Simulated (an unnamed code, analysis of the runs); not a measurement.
# Scatterers in a linear Ni chain, part 2 of 3

Which defect blocks the current most, and in which spin?

unnamed code; DFT PBE, plane waves, PAW; relaxation of a chain's period (the session's first sound run).

So far, conductance of the junction (G₀): step 5 (the open system, 15 atoms) 1.05. Also absolute moment (μB): step 2 (relaxation of atoms and period) 1.19; step 3 (channels of the lead, other starting moments, k-mesh 1×1×37) 1.18.

**6. Landauer integrals, 15 atoms**

This step: Landauer integrals over the computed T(E), interpolated linearly between its energies (analysis of the runs above).

Conductance and thermopower are moments of T(E) over the thermal window; sliding the window along E stands for a gate that leaves T(E) rigid.

This step gave:

- conductance at 300 K, interpolated from T(E): 1.056 G₀
- thermopower at 300 K: -0.7280 μV/K
- Lorenz number over L0: 1.100
- spin polarisation of the transmission: -59.73 %

T(E) held rigid; rough near sharp steps of T(E). Conductance at 300 K against shift of the leads' level:

| shift of the leads' level (eV) | conductance at 300 K (G₀) |
| --- | --- |
| -1.65 | 1.06 |
| -1.55 | 1.06 |
| -1.45 | 1.05 |
| -1.40 | 0.959 |
| -1.30 | 0.926 |
| -1.20 | 0.864 |
| -1.10 | 1.35 |
| -1.05 | 1.38 |
| -0.95 | 1.66 |
| -0.85 | 1.42 |
| -0.75 | 1.39 |
| -0.65 | 1.14 |
| -0.60 | 0.726 |
| -0.50 | 0.512 |
| -0.40 | 1.04 |
| -0.30 | 1.40 |
| -0.20 | 1.53 |
| -0.15 | 1.43 |
| -0.05 | 1.11 |
| 0.05 | 1.10 |
| 0.15 | 1.09 |
| 0.20 | 1.10 |
| 0.30 | 0.998 |
| 0.40 | 0.722 |
| 0.50 | 0.648 |
| 0.60 | 0.543 |
| 0.65 | 0.393 |
| 0.75 | 0.418 |
| 0.85 | 0.450 |
| 0.95 | 0.429 |
| 1.05 | 0.398 |
| 1.10 | 0.383 |
| 1.20 | 0.356 |
| 1.30 | 0.333 |
| 1.40 | 0.315 |
| 1.45 | 0.307 |
| 1.55 | 0.291 |
| 1.65 | 0.273 |

T(E) held rigid; rough near sharp steps of T(E). Thermopower at 300 K against shift of the leads' level:

| shift of the leads' level (eV) | thermopower at 300 K (μV/K) |
| --- | --- |
| -1.65 | 9.45 |
| -1.55 | -5.51 |
| -1.45 | 10.2 |
| -1.40 | 6.37 |
| -1.30 | 14.7 |
| -1.20 | -30.4 |
| -1.10 | -11.1 |
| -1.05 | -8.78 |
| -0.95 | -5.80 |
| -0.85 | 15.7 |
| -0.75 | 1.26 |
| -0.65 | 39.8 |
| -0.60 | 73.9 |
| -0.50 | -41.8 |
| -0.40 | -38.0 |
| -0.30 | -11.9 |
| -0.20 | 4.25 |
| -0.15 | 12.5 |
| -0.05 | 15.7 |
| 0.05 | -3.66 |
| 0.15 | 0.280 |
| 0.20 | 1.11 |
| 0.30 | 16.8 |
| 0.40 | 17.4 |
| 0.50 | 4.91 |
| 0.60 | 32.0 |
| 0.65 | 37.0 |
| 0.75 | -14.4 |
| 0.85 | 0.885 |
| 0.95 | 4.82 |
| 1.05 | 5.65 |
| 1.10 | 5.60 |
| 1.20 | 5.09 |
| 1.30 | 4.42 |
| 1.40 | 3.94 |
| 1.45 | 3.86 |
| 1.55 | 4.13 |
| 1.65 | 5.23 |

The two levels move by half the bias each and T(E) is held rigid. Table of current from the zero-bias T(E) by bias:

| bias (V) | current from the zero-bias T(E) (μA) |
| --- | --- |
| 0.000 | 0 |
| 0.100 | 8.31 |
| 0.200 | 17.2 |
| 0.300 | 26.7 |
| 0.400 | 36.7 |
| 0.500 | 46.9 |
| 0.600 | 56.6 |
| 0.700 | 65.3 |
| 0.800 | 72.9 |
| 0.900 | 79.0 |
| 1.000 | 83.9 |
| 1.100 | 88.2 |
| 1.200 | 92.6 |
| 1.300 | 98.1 |
| 1.400 | 104 |
| 1.500 | 111 |
| 1.600 | 118 |
| 1.700 | 125 |
| 1.800 | 133 |
| 1.900 | 141 |
| 2.000 | 149 |

By hand, Mott's formula: S = −(π²k²T/3e) d ln T/dE, and π²k²T/3e = 7.33 μV/K × eV at 300 K. The computed T is 2.34 at -0.075 eV and 2.36 at +0.065 eV (both spins added), so d ln T/dE ≈ 0.0815 per eV and S ≈ -0.597 μV/K, against -0.728 from the integrals.

The thermopower is -0.728 μV/K. The Lorenz ratio is 1.10, where the Wiedemann-Franz law gives 1. Moving the level by up to 0.1 eV either way gives -3.7 to 18 μV/K.

**7. Relaxation of the scattering region, 14 atoms**

This step: DFT PBE, plane waves, PAW; relaxation of a junction in a chain, ends held (unnamed code).

System of this step: linear Ni chain, two Ni replaced by Si, 3 periods apart. The cell holds 14 atoms: 12 Ni and 2 Si. Its edges and angles: a = 7.500 Å, b = 7.500 Å, c = 30.050 Å, α = 90.0°, β = 90.0°, γ = 90.0°. Regions: held atoms, 8 atoms (8 Ni); free atoms, 6 atoms (4 Ni and 2 Si). Vacuum lies along a and b. The structure's axis is c.

6 atoms at the defect are free to relax, while 8 stay where the perfect chain has them, so that the ends still repeat as a lead.

File input.yaml:

```yaml
crystal:
  lattice:
    - [7.5, 0.0, 0.0]
    - [0.0, 7.5, 0.0]
    - [0.0, 0.0, 30.0496085856]
  atoms:
    - { symbol: Ni, position: [0.5, 0.5, 0.0], spin: 1.11 }
    - { symbol: Ni, position: [0.5, 0.5, 0.072541018], spin: 1.11 }
    - { symbol: Ni, position: [0.5, 0.5, 0.145082035], spin: 1.11 }
    - { symbol: Ni, position: [0.5, 0.5, 0.217623053], spin: 1.11 }
    - { symbol: Ni, position: [0.5, 0.5, 0.29016407], spin: 1.11 }
    - { symbol: Ni, position: [0.5, 0.5, 0.362705088], spin: 1.11 }
    - { symbol: Si, position: [0.5, 0.5, 0.431352544] }
    - { symbol: Ni, position: [0.5, 0.5, 0.5], spin: 1.11 }
    - { symbol: Ni, position: [0.5, 0.5, 0.572541018], spin: 1.11 }
    - { symbol: Si, position: [0.5, 0.5, 0.641188474] }
    - { symbol: Ni, position: [0.5, 0.5, 0.70983593], spin: 1.11 }
    - { symbol: Ni, position: [0.5, 0.5, 0.782376947], spin: 1.11 }
    - { symbol: Ni, position: [0.5, 0.5, 0.854917965], spin: 1.11 }
    - { symbol: Ni, position: [0.5, 0.5, 0.927458982], spin: 1.11 }
magnetization:
  spin_polarized: true
kpoints:
  mp_grid: { grid: [1, 1, 2] }
scf:
  occupations: { method: fermi_dirac, width: 0.05 }
hamiltonian:
  xc: pbe
relax:
  constraints: [{ sites: [0, 1, 2, 3, 10, 11, 12, 13] }]
  f_tol: 0.03
  max_steps: 40
```

On the command line:

```sh
dft run input.yaml --threads 4 --pin off --max-ram 8192MiB --backend cpu --events-out ev --progress --plain --runs-dir out
```

The job ended after 1.8 min (4 threads of Arm Neoverse V1, shared host; peak memory 3.8 GiB; 7.1 min of CPU time).

The steps of the relaxation:

| step | energy less that of the first step (eV) | largest force component (eV/Å) |
| --- | --- | --- |
| 1 | 0.0000 | 0.8792 |
| 2 | -0.0331 | 0.5584 |
| 3 | -0.0580 | 0.0586 |
| 4 | -0.0583 | 0.0092 |

The atoms that moved most (Å):

| atom | dx | dy | dz | length |
| --- | --- | --- | --- | --- |
| Ni8 | 0.000 | 0.000 | -0.068 | 0.068 |
| Ni5 | 0.000 | 0.000 | -0.053 | 0.053 |
| Ni9 | 0.000 | 0.000 | 0.047 | 0.047 |
| Si7 | 0.000 | 0.000 | -0.038 | 0.038 |
| Si10 | 0.000 | 0.000 | 0.018 | 0.018 |
| Ni6 | 0.000 | 0.000 | -0.017 | 0.017 |

This step gave:

- energy at zero smearing: -71312.7870 eV
- total moment: 10.11 μB
- absolute moment: 10.99 μB

Site moment by atom:

| atom | site moment (μB) |
| --- | --- |
| Ni1 | 1.09 |
| Ni2 | 1.09 |
| Ni3 | 1.12 |
| Ni4 | 1.08 |
| Ni5 | 1.01 |
| Ni6 | 0.33 |
| Si7 | -0.03 |
| Ni8 | 0.28 |
| Ni9 | 0.27 |
| Si10 | -0.03 |
| Ni11 | 0.36 |
| Ni12 | 1.01 |
| Ni13 | 1.09 |
| Ni14 | 1.13 |

The largest force component on a free atom ends at 0.009 eV/Å, under the limit of 0.03. The first Si ends nearest to Ni at 2.03 Å and Ni at 2.04 Å.

**8. Transmission between the leads, 14 atoms**

This step: DFT PBE, plane waves, PAW; transmission of a junction in a chain (unnamed code).

The transmission is computed for this geometry in the same way.

File input.yaml:

```yaml
crystal:
  lattice:
    - [7.5, 0.0, 0.0]
    - [0.0, 7.5, 0.0]
    - [0.0, 0.0, 30.0496085856]
  atoms:
    - { symbol: Ni, position: [0.5, 0.5, -1.0e-10], spin: 1.11 }
    - { symbol: Ni, position: [0.5, 0.5, 0.0725410179], spin: 1.11 }
    - { symbol: Ni, position: [0.5, 0.5, 0.1450820354], spin: 1.11 }
    - { symbol: Ni, position: [0.5, 0.5, 0.2176230529], spin: 1.11 }
    - { symbol: Ni, position: [0.5, 0.5, 0.2884145695], spin: 1.01 }
    - { symbol: Ni, position: [0.5, 0.5, 0.3621501219], spin: 0.33 }
    - { symbol: Si, position: [0.5, 0.5, 0.4300747384] }
    - { symbol: Ni, position: [0.5, 0.5, 0.497750181], spin: 0.28 }
    - { symbol: Ni, position: [0.5, 0.5, 0.5741100767], spin: 0.27 }
    - { symbol: Si, position: [0.5, 0.5, 0.6418005919] }
    - { symbol: Ni, position: [0.5, 0.5, 0.7098359299], spin: 1.11 }
    - { symbol: Ni, position: [0.5, 0.5, 0.7823769474], spin: 1.11 }
    - { symbol: Ni, position: [0.5, 0.5, 0.8549179649], spin: 1.11 }
    - { symbol: Ni, position: [0.5, 0.5, 0.9274589824], spin: 1.11 }
magnetization:
  spin_polarized: true
kpoints:
  mp_grid: { grid: [1, 1, 4] }
scf:
  occupations: { method: fermi_dirac, width: 0.05 }
hamiltonian:
  xc: pbe
output:
  transmission:
    e_range: [-2, 2]
    de: 0.035
    kmesh: [1, 1]
    reduced_basis: true
    leads: [[13, 0]]
  dos: { projected: true, e_range: [-4, 3] }
  write_potential: true
  write_density: true
  volumetric_format: npy
```

Run time: 5.7 min. Hardware: 4 threads; peak memory 4.8 GiB.

Numbers from this step:

```
energy at zero smearing                                       : -71312.7985 eV
total moment                                                  : 10.04 μB
absolute moment                                               : 11.00 μB
transmission at the energy nearest the Fermi level, spin up   : 0.7594
transmission at the energy nearest the Fermi level, spin down : 1.022
step of the lead's Hamiltonian                                : 25.1 meV
conductance of the junction                                   : 0.8997 G₀
```

Table of transmission by energy, zero at the Fermi level:

| energy (eV) | spin up | spin down |
| --- | --- | --- |
| -2.000 | 2.48 | 0.551 |
| -1.965 | 2.59 | 0.554 |
| -1.895 | 2.16 | 0.593 |
| -1.790 | 1.92 | 2.32 |
| -1.685 | 1.96 | 2.29 |
| -1.615 | 1.96 | 2.36 |
| -1.510 | 1.88 | 2.55 |
| -1.405 | 2.03 | 2.56 |
| -1.300 | 2.71 | 2.49 |
| -1.265 | 2.92 | 2.46 |
| -1.195 | 2.65 | 2.47 |
| -1.090 | 1.92 | 2.72 |
| -0.985 | 1.69 | 2.98 |
| -0.915 | 1.58 | 2.61 |
| -0.810 | 0.421 | 1.59 |
| -0.705 | 0.450 | 0.631 |
| -0.600 | 0.0455 | 0.326 |
| -0.495 | 0.124 | 0.232 |
| -0.390 | 0.490 | 0.234 |
| -0.285 | 0.982 | 0.525 |
| -0.250 | 0.998 | 0.718 |
| -0.215 | 0.964 | 0.906 |
| -0.110 | 0.826 | 1.09 |
| -0.005 | 0.759 | 1.02 |
| 0.100 | 0.752 | 1.00 |
| 0.205 | 0.781 | 1.07 |
| 0.310 | 0.833 | 1.08 |
| 0.415 | 0.896 | 1.07 |
| 0.485 | 0.938 | 1.06 |
| 0.590 | 0.986 | 1.02 |
| 0.660 | 1.000 | 1.000 |
| 0.695 | 0.999 | 0.999 |
| 0.800 | 0.964 | 0.971 |
| 0.905 | 0.882 | 0.899 |
| 1.010 | 0.770 | 0.790 |
| 1.115 | 0.652 | 0.667 |
| 1.185 | 0.577 | 0.588 |
| 1.290 | 0.477 | 0.483 |
| 1.395 | 0.394 | 0.397 |
| 1.500 | 0.327 | 0.328 |
| 1.605 | 0.274 | 0.275 |
| 1.710 | 0.231 | 0.233 |
| 1.815 | 0.197 | 0.199 |
| 1.885 | 0.178 | 0.180 |

The open channels of the lead by energy, zero at the Fermi level:

| energy (eV) | spin up | spin down |
| --- | --- | --- |
| -2.000 | 3 | 1 |
| -1.895 | 3 | 3 |
| -1.790 | 4 | 3 |
| -1.685 | 5 | 3 |
| -1.615 | 5 | 3 |
| -1.510 | 5 | 3 |
| -1.405 | 6 | 3 |
| -1.300 | 6 | 3 |
| -1.195 | 5 | 4 |
| -1.090 | 5 | 4 |
| -0.985 | 5 | 4 |
| -0.915 | 5 | 4 |
| -0.810 | 4 | 4 |
| -0.705 | 1 | 5 |
| -0.600 | 1 | 5 |
| -0.495 | 1 | 6 |
| -0.390 | 1 | 6 |
| -0.285 | 1 | 6 |
| -0.215 | 1 | 6 |
| -0.110 | 1 | 5 |
| -0.005 | 1 | 5 |
| 0.100 | 1 | 5 |
| 0.205 | 1 | 4 |
| 0.310 | 1 | 4 |
| 0.415 | 1 | 3 |
| 0.485 | 1 | 3 |
| 0.590 | 1 | 3 |
| 0.695 | 1 | 1 |
| 0.800 | 1 | 1 |
| 0.905 | 1 | 1 |
| 1.010 | 1 | 1 |
| 1.115 | 1 | 1 |
| 1.185 | 1 | 1 |
| 1.290 | 1 | 1 |
| 1.395 | 1 | 1 |
| 1.500 | 1 | 1 |
| 1.605 | 1 | 1 |
| 1.710 | 1 | 1 |
| 1.815 | 1 | 1 |
| 1.885 | 1 | 1 |

Projected DOS an atom over height of the atomic layer and energy from the Fermi level. Layers: Ni Ni Ni Ni Ni Si Ni Ni Si Ni Ni Ni Ni Ni (hydrogen named only where alone); broadened by a Gaussian of 0.15 eV, since few k-points sample the long cell.

Ten even steps from '_' (0.06 states/eV) to '@' (6.98 states/eV), each cell a mean:
```
__________--....--__________
__________--....--__________
________..==____==..________
....______::____::______....
::::::..____________..::::::
--------::__::::__..--------
========++__**##__++========
========%%__@@@@__%%==++====
++++==**@@__%%%%__@@**==++++
****++****__****__##****++**
********--..====..--********
****##++--..----..--++##****
**++++++--..----..--++++**++
==========..====..====----==
..::..::::..::::..--::......
....__::__________..::......
........____________..::....
..::::..______________::::..
......________________....__
____________________________
____________________________
____________________________
```
Columns: height of the atomic layer (Å) from 2.18 to 30.0 (not evenly spaced); rows upwards: energy from the Fermi level (eV) from -3.98 to 1.47.

The conductance is 0.900 G₀, with 1 spin-up and 5 spin-down channels open in the lead. The lead's Hamiltonian steps by 25.1 meV, which the program calls too much for a lead.

**9. Conductance and thermopower from T(E), 14 atoms**

This step: Landauer integrals over the computed T(E), interpolated linearly between its energies (analysis of the runs above).

Numbers from this step:

```
conductance at 300 K, interpolated from T(E) : 0.8949 G₀
thermopower at 300 K                         : 3.006 μV/K
Lorenz number over L0                        : 1.015
spin polarisation of the transmission        : -14.68 %
```

T(E) held rigid; rough near sharp steps of T(E). Table of conductance at 300 K by shift of the leads' level:

| shift of the leads' level (eV) | conductance at 300 K (G₀) |
| --- | --- |
| -1.65 | 2.15 |
| -1.55 | 2.20 |
| -1.40 | 2.33 |
| -1.30 | 2.56 |
| -1.20 | 2.55 |
| -1.10 | 2.36 |
| -0.95 | 2.18 |
| -0.85 | 1.45 |
| -0.75 | 0.646 |
| -0.65 | 0.294 |
| -0.50 | 0.195 |
| -0.40 | 0.359 |
| -0.30 | 0.686 |
| -0.15 | 0.959 |
| -0.05 | 0.919 |
| 0.05 | 0.883 |
| 0.15 | 0.901 |
| 0.30 | 0.951 |
| 0.40 | 0.969 |
| 0.50 | 0.997 |
| 0.65 | 0.998 |
| 0.75 | 0.983 |
| 0.85 | 0.931 |
| 0.95 | 0.843 |
| 1.10 | 0.677 |
| 1.20 | 0.568 |
| 1.30 | 0.473 |
| 1.40 | 0.394 |
| 1.55 | 0.302 |
| 1.65 | 0.256 |

T(E) held rigid; rough near sharp steps of T(E). The thermopower at 300 K by shift of the leads' level:

| shift of the leads' level (eV) | thermopower at 300 K (μV/K) |
| --- | --- |
| -1.6 | -1.70 |
| -1.4 | -5.68 |
| -1.2 | 5.18 |
| -1.0 | 4.05 |
| -0.8 | 61.6 |
| -0.6 | 37.8 |
| -0.4 | -54.0 |
| -0.2 | -10.1 |
| 0.0 | 3.01 |
| 0.2 | -3.00 |
| 0.4 | -2.20 |
| 0.6 | 0.270 |
| 0.8 | 3.95 |
| 1.0 | 10.1 |
| 1.2 | 13.2 |
| 1.4 | 13.3 |
| 1.6 | 12.2 |

The two levels move by half the bias each and T(E) is held rigid. Current from the zero-bias T(E) against bias:

| bias (V) | current from the zero-bias T(E) (μA) |
| --- | --- |
| 0.000 | 0 |
| 0.100 | 6.95 |
| 0.200 | 14.0 |
| 0.300 | 21.1 |
| 0.400 | 28.3 |
| 0.500 | 35.4 |
| 0.600 | 42.0 |
| 0.700 | 48.0 |
| 0.800 | 53.4 |
| 0.900 | 58.4 |
| 1.000 | 63.1 |
| 1.100 | 67.7 |
| 1.200 | 72.3 |
| 1.300 | 77.1 |
| 1.400 | 82.4 |
| 1.500 | 88.4 |
| 1.600 | 95.2 |
| 1.700 | 104 |
| 1.800 | 114 |
| 1.900 | 125 |
| 2.000 | 137 |

The thermopower is 3.01 μV/K. The Lorenz ratio is 1.02, where the Wiedemann-Franz law gives 1. Moving the level by up to 0.1 eV either way gives -1.5 to 4.1 μV/K.

**10. Relaxing the junction, 15 atoms (run 2)**

This step: DFT PBE, plane waves, PAW; relaxation of a junction in a chain, ends held (unnamed code).

System of this step: linear Ni chain, N set into the chain. The cell holds 15 atoms: 14 Ni and 1 N. Its edges and angles: a = 7.500 Å, b = 7.500 Å, c = 31.916 Å, α = 90.0°, β = 90.0°, γ = 90.0°. Regions: held atoms, 7 atoms (7 Ni); free atoms, 8 atoms (7 Ni and 1 N). Vacuum lies along a and b. The structure's axis is c.

File input.yaml:

```yaml
crystal:
  lattice:
    - [7.5, 0.0, 0.0]
    - [0.0, 7.5, 0.0]
    - [0.0, 0.0, 31.9162085856]
  atoms:
    - { symbol: Ni, position: [0.5, 0.5, 0.0], spin: 1.11 }
    - { symbol: Ni, position: [0.5, 0.5, 0.0682985], spin: 1.11 }
    - { symbol: Ni, position: [0.5, 0.5, 0.136597001], spin: 1.11 }
    - { symbol: Ni, position: [0.5, 0.5, 0.204895501], spin: 1.11 }
    - { symbol: Ni, position: [0.5, 0.5, 0.273194002], spin: 1.11 }
    - { symbol: Ni, position: [0.5, 0.5, 0.341492502], spin: 1.11 }
    - { symbol: Ni, position: [0.5, 0.5, 0.409791002], spin: 1.11 }
    - { symbol: Ni, position: [0.5, 0.5, 0.478089503], spin: 1.11 }
    - { symbol: Ni, position: [0.5, 0.5, 0.590208998], spin: 1.11 }
    - { symbol: Ni, position: [0.5, 0.5, 0.658507498], spin: 1.11 }
    - { symbol: Ni, position: [0.5, 0.5, 0.726805998], spin: 1.11 }
    - { symbol: Ni, position: [0.5, 0.5, 0.795104499], spin: 1.11 }
    - { symbol: Ni, position: [0.5, 0.5, 0.863402999], spin: 1.11 }
    - { symbol: Ni, position: [0.5, 0.5, 0.9317015], spin: 1.11 }
    - { symbol: "N", position: [0.5, 0.5, 0.536132111], spin: 0.3 }
magnetization:
  spin_polarized: true
kpoints:
  mp_grid: { grid: [1, 1, 2] }
scf:
  occupations: { method: fermi_dirac, width: 0.05 }
hamiltonian:
  xc: pbe
relax:
  constraints: [{ sites: [0, 1, 2, 3, 11, 12, 13] }]
  f_tol: 0.03
  max_steps: 40
```

The job ended after 4.1 min (4 threads; peak memory 4.6 GiB).

Step by step:

| step | energy less that of the first step (eV) | largest force component (eV/Å) |
| --- | --- | --- |
| 1 | 0.0000 | 2.9578 |
| 2 | -0.2852 | 2.5818 |
| 3 | 0.1156 | 9.1298 |
| 4 | -0.5475 | 0.6542 |
| 5 | -0.5598 | 0.0300 |
| 6 | -0.5598 | 0.0289 |

Relaxation step 3 was tried and not accepted.

Forces are held to the 8 operations that the run works with; a distortion that breaks them can't arise in this run.

The atoms that moved most (Å):

| atom | dx | dy | dz | length |
| --- | --- | --- | --- | --- |
| Ni8 | 0.000 | 0.000 | 0.168 | 0.168 |
| Ni9 | 0.000 | 0.000 | -0.145 | 0.145 |
| Ni7 | 0.000 | 0.000 | 0.072 | 0.072 |
| Ni10 | 0.000 | 0.000 | -0.053 | 0.053 |
| N15 | 0.000 | 0.000 | -0.052 | 0.052 |
| Ni6 | 0.000 | 0.000 | 0.031 | 0.031 |
| Ni5 | 0.000 | 0.000 | 0.018 | 0.018 |
| Ni11 | 0.000 | 0.000 | -0.013 | 0.013 |

Numbers from this step:

```yaml
energy_at_zero_smearing: -82100.6740 eV
total_moment: 13.35 μB
absolute_moment: 14.43 μB
```

Site moment by atom:

| atom | site moment (μB) |
| --- | --- |
| Ni1 | 1.11 |
| Ni2 | 1.11 |
| Ni3 | 1.10 |
| Ni4 | 1.11 |
| Ni5 | 1.13 |
| Ni6 | 1.09 |
| Ni7 | 0.96 |
| Ni8 | -0.02 |
| Ni9 | -0.01 |
| Ni10 | 0.96 |
| Ni11 | 1.08 |
| Ni12 | 1.13 |
| Ni13 | 1.11 |
| Ni14 | 1.10 |
| N15 | -0.12 |

The largest force component on a free atom ends at 0.029 eV/Å, under the limit of 0.03. N ends nearest to Ni at 1.63 Å and Ni at 1.63 Å; its sphere holds -0.12 μB.

(Continued in part 3 of 3.)

[Logs are printed without paths, hosts, clocks, repeated set-up lines and the standing remarks that a program may print on its own settings, such as how far it seeks lower states.]

[Hosts, paths, dates, database ids (printed as entryN), source tags and the programs' standing remarks are cut or masked in the printed files.]
